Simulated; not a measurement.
## SiC/MoS2/Mg: a contact from a semiconductor to a metal

Wanted: barrier heights, local density of states and T(E) for SiC/MoS2/Mg. The semiconductor is SiC zinc blende(111), undoped, with its far face capped by hydrogen, and the metal is Mg hcp(0001), with MoS2 3R layers between them (two layers in the relaxed core). After relaxation the nearest pair at the metal is Mg–S at 2.86 Å, at a slant. The common net has a side of 3.097 Å, which strains the semiconductor by +0.0 %, the layer between by -2.3 % and the metal by -2.9 %, against typed lattice constants near PBE's. The first steps treat the bulk crystals alone.

Program: an electronic-structure code. Level of theory: PBE+D3(BJ) DFT, plane waves, PAW files, in the first sound run; inputs show where later runs differ. Results are calculated unless marked as measured.

### 1. Set-up

It takes space group F-43m (No. 216, cubic). The conventional cell has a = 4.380 Å, b = 4.380 Å, c = 4.380 Å, α = 90.00°, β = 90.00°, γ = 90.00°. Nearest to Si lie 4 C at 1.90 Å. Nearest to C lie 4 Si at 1.90 Å. Farther neighbours are not listed.

### 2. The strained electrode, 6 atoms, electrode SiC zinc blende(111)

The electrode is held to the junction's net and relaxed along the normal; its spacing is used for the ideal lead layers.

The input, input.yaml:

```yaml
crystal:
  lattice:
    - [3.097, 0.0, 0.0]
    - [-1.5485, 2.6820806755, 0.0]
    - [0.0, 0.0, 7.5866014998]
  atoms:
    - { symbol: Si, position: [0.0, 0.0, 0.0] }
    - { symbol: C, position: [0.0, 0.0, 0.25] }
    - { symbol: Si, position: [0.3333333333, 0.6666666667, 0.3333333333] }
    - { symbol: C, position: [0.3333333333, 0.6666666667, 0.5833333333] }
    - { symbol: Si, position: [0.6666666667, 0.3333333333, 0.6666666667] }
    - { symbol: C, position: [0.6666666667, 0.3333333333, 0.9166666667] }
kpoints:
  mp_grid: { grid: [12, 12, 4] }
scf:
  occupations: { method: fermi_dirac, width: 0.1 }
  max_iter: 150
hamiltonian:
  xc: pbe
  dispersion: d3bj
relax:
  f_tol: 0.01
  max_steps: 40
  cell: { fix: [a, b, angles] }
```

The run is started by

```sh
dft run input.yaml --threads 4 --pin off --max-ram 10240MiB --backend cpu --events-out ev --progress --plain --runs-dir out
```

The runs that follow: layer spacing of the electrode, 2 atoms, electrode Mg hcp(0001); relaxation; the contact's transmission, atomic planes in the barrier 3, gap between the electrodes 7.83 Å; T(E) from the semiconductor into the metal, atomic planes in the barrier 6, gap between the electrodes 13.87 Å; the contact's transmission, atomic planes in the barrier 9, gap between the electrodes 19.9 Å; side by side; the first cell with another functional, cutoff 500 eV; the same cell, other settings. Settings of the main run: atomic planes in the barrier 3, cutoff 420 eV, 12×12×1 k-mesh, Fermi-Dirac occupations, smearing width 0.1 eV, left electrode SiC zinc blende(111), right electrode Mg hcp(0001), barrier MoS2 3R layers, barrier faces two layers relaxed, net side 3.097 Å, left strain 0, right strain -0.0292, barrier strain -0.023, gap between the electrodes 7.83 Å, lead length (16.75, 27.99) Å, alignment non-magnetic.

Q: Predict the valence edge of the semiconductor lead against the Fermi level, 3 planes; valence edge of the semiconductor lead against the Fermi level, 6 planes; and valence edge of the semiconductor lead against the Fermi level, 9 planes.

The metal's Fermi level lies in the gap of the semiconductor, 0.20 eV under the first conduction channel and 1.15 eV over the last valence one, as read in the lead, away from the contact; bands can bend on the way there. The edges are read from the typed mesh and energy grid, to 0.05 eV at best; the semiconductor's potential still steps by 28 meV a period, so they depend on where the lead is cut. Adding 6 atomic planes to the layer under the metal moves the conduction edge by +0.00 eV, about one grid step or less. r2SCAN moves the edges to -1.40 and +0.35 eV, 1.75 eV apart on the grid against 1.35 eV.

| Quantity | Value |
| --- | --- |
| valence edge of the semiconductor lead against the Fermi level, 3 planes | -1.15 eV |
| valence edge of the semiconductor lead against the Fermi level, 6 planes | -1.15 eV |
| valence edge of the semiconductor lead against the Fermi level, 9 planes | -1.15 eV |
| valence edge of the semiconductor lead against the Fermi level, r2SCAN | -1.40 eV |
| conduction edge of the semiconductor lead against the Fermi level, r2SCAN | +0.35 eV |

The semiconductor is undoped and only a few nanometres thick, with its far face capped by hydrogen. A semilocal functional narrows gaps, and the two barriers add up to the gap, so their sum is too small. No spin-orbit coupling, phonons, disorder or image charges enter; the interfaces are ordered, one cell wide and lattice-matched by strain. Semilocal gaps are too small, which can bring a band edge of the barrier nearer to the Fermi level than it is.

Wall times in the study that this comes from, which may hold more runs than are used here, all on 4 threads of Arm Neoverse V2, shared host:

| run | level | formula | atoms | k-mesh | cutoff | wall time |
| --- | --- | --- | --- | --- | --- | --- |
| cell relaxation | PBE+D3(BJ) | SiC | 6 | 12×12×4 | 420 eV | 8.8 s |
| cell relaxation | PBE+D3(BJ) | Mg | 2 | 12×12×6 | 420 eV | 2.2 s |
| relaxation of atoms | PBE+D3(BJ) | Mg5Si3Mo2HC3S4 | 18 | 8×8×1 | 420 eV | 79 s |
| SCF, transmission and DOS | PBE | Mg12Si7MoHC7S2 | 30 | 12×12×1 | 420 eV | 2.9 min |
| SCF, transmission and DOS | PBE | Mg12Si7Mo2HC7S4 | 33 | 12×12×1 | 420 eV | 3.6 min |
| SCF, transmission and DOS | PBE | Mg12Si7Mo3HC7S6 | 36 | 12×12×1 | 420 eV | 4.3 min |
| SCF, transmission and DOS | r2SCAN | Mg12Si7MoHC7S2 | 30 | 12×12×1 | 500 eV | 4.3 min |
| SCF, transmission and DOS (ended with an error) | PBE | Mg12Si7MoHC7S2 | 30 | 12×12×1 | – | 0.02 s |

[Logs are printed without paths, hosts, clocks, repeated set-up lines and the standing remarks that a program may print on its own settings, such as how far it seeks lower states.]

[Hosts, paths, dates, database ids (printed as entryN), source tags and the programs' standing remarks are cut or masked in the printed files.]
